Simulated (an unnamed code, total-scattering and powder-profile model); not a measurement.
# The PDF of AlC

Space group Fm-3m (no. 225), a = 4.2692 Å.

```csv
site,atom,x,y,z
4b,Al,1/2,0,0
4a,C,0,0,0
```

The structure is made up (other elements in a known structure type) and was relaxed with DFT (PBE) in that symmetry; it need not be stable.

G(r) = 4πr[ρ(r) − ρ₀] is calculated in real space: each pair gives a Gaussian of variance (Ui + Uj)(1 − δ₂/r² + Qbroad²r²) and weight bi bj/⟨b⟩², damped by exp(−(Qdamp r)²/2) and cut at Qmax. Settings: neutron weights, Uiso Al 0.0126, C 0.0156 Å², Qmax 25 Å⁻¹, Qdamp 0.01 Å⁻¹, Qbroad 0.02 Å⁻¹, δ₂ 2.5 Å², r up to 20.0 Å.

Q: Where are the maxima of G(r), and which pairs make the first ones?

| maximum (Å) | G (Å⁻²) | heaviest pairs near it |
| --- | --- | --- |
| 2.13 | 6.1 | Al–C 2.135 Å, 6 per Al on average |
| 3.02 | 7.9 | C–C 3.019 Å, 12 per C on average; Al–Al 3.019 Å, 12 per Al on average |
| 3.69 | 0.3 | Al–C 3.697 Å, 8 per Al on average |

Weights bi bj/⟨b⟩² an atom pair: Al–Al 0.47, Al–C 0.90, C–C 1.73.

Maxima of clear prominence from the shortest distance on, r in Å (G in Å⁻²): 2.13 (6.1), 3.02 (7.9), 3.69 (0.3), 4.78 (5.5), 5.22 (5.6), 6.44 (3.7), 7.95 (6.9), 8.91 (5.5), 9.76 (2.9), 10.87 (8.5), 11.57 (5.2), 12.47 (3.7), 13.10 (1.1), 13.71 (6.5), 14.33 (1.1), 15.12 (5.4), 15.61 (6.0), 16.74 (1.4), 17.34 (5.5), 18.39 (5.6).

```text
 0.90  -1.17   1.00  -1.29   1.10  -1.41   1.20  -1.57
 1.30  -1.66   1.40  -1.82   1.50  -1.93   1.60  -2.06
 1.70  -2.21   1.80  -2.18   1.90  -1.45   2.00   1.84
 2.10   5.78   2.20   4.71   2.30   0.10   2.40  -2.55
 2.50  -3.13   2.60  -3.16   2.70  -2.32   2.80   0.30
 2.90   4.80   3.00   7.87   3.10   6.15   3.20   1.45
 3.30  -2.18   3.40  -3.20   3.50  -2.25   3.60  -0.49
 3.70   0.33   3.80  -0.79   3.90  -2.65   4.00  -3.51
 4.10  -2.94   4.20  -1.89   4.30  -1.65   4.40  -2.20
 4.50  -1.84   4.60   0.81   4.70   4.31   4.80   5.41
 4.90   3.62   5.00   2.32   5.10   3.77   5.20   5.58
 5.30   4.29   5.40   0.14   5.50  -3.90   5.60  -6.06
 5.70  -6.44   5.80  -5.53   5.90  -3.81   6.00  -2.18
 6.10  -1.18   6.20   0.03   6.30   2.05   6.40   3.57
 6.50   3.45   6.60   2.82   6.70   2.70   6.80   2.36
 6.90   1.53   7.00   0.81   7.10  -0.14   7.20  -1.84
 7.30  -3.56   7.40  -4.21   7.50  -3.46   7.60  -1.52
 7.70   1.12   7.80   4.09   7.90   6.52   8.00   6.29
 8.10   2.33   8.20  -3.14   8.30  -6.96   8.40  -7.99
 8.50  -6.64   8.60  -3.39   8.70   0.85   8.80   4.25
 8.90   5.49   9.00   4.88   9.10   3.28   9.20   1.37
 9.30  -0.15   9.40  -0.76   9.50  -0.27   9.60   1.12
 9.70   2.58   9.80   2.81   9.90   1.13  10.00  -1.93
10.10  -5.15  10.20  -7.21  10.30  -7.20  10.40  -5.41
10.50  -2.78  10.60   0.38  10.70   4.14  10.80   7.52
10.90   8.34  11.00   5.53  11.10   0.68  11.20  -3.01
11.30  -2.98  11.40   0.53  11.50   4.31  11.60   4.98
11.70   1.84  11.80  -3.11
```
(pairs of r in Å and G in Å⁻²)

Cost of the run (unnamed code, cell relaxation, PBE, AlC, 2 atoms, k-mesh 12×12×12, cutoff 420 eV): 2.1 s of wall time on 4 threads of Arm Neoverse V1, shared host.

[Logs are printed without paths, hosts, clocks, repeated set-up lines and the standing remarks that a program may print on its own settings, such as how far it seeks lower states.]

[A formula made up here can match a known compound.]
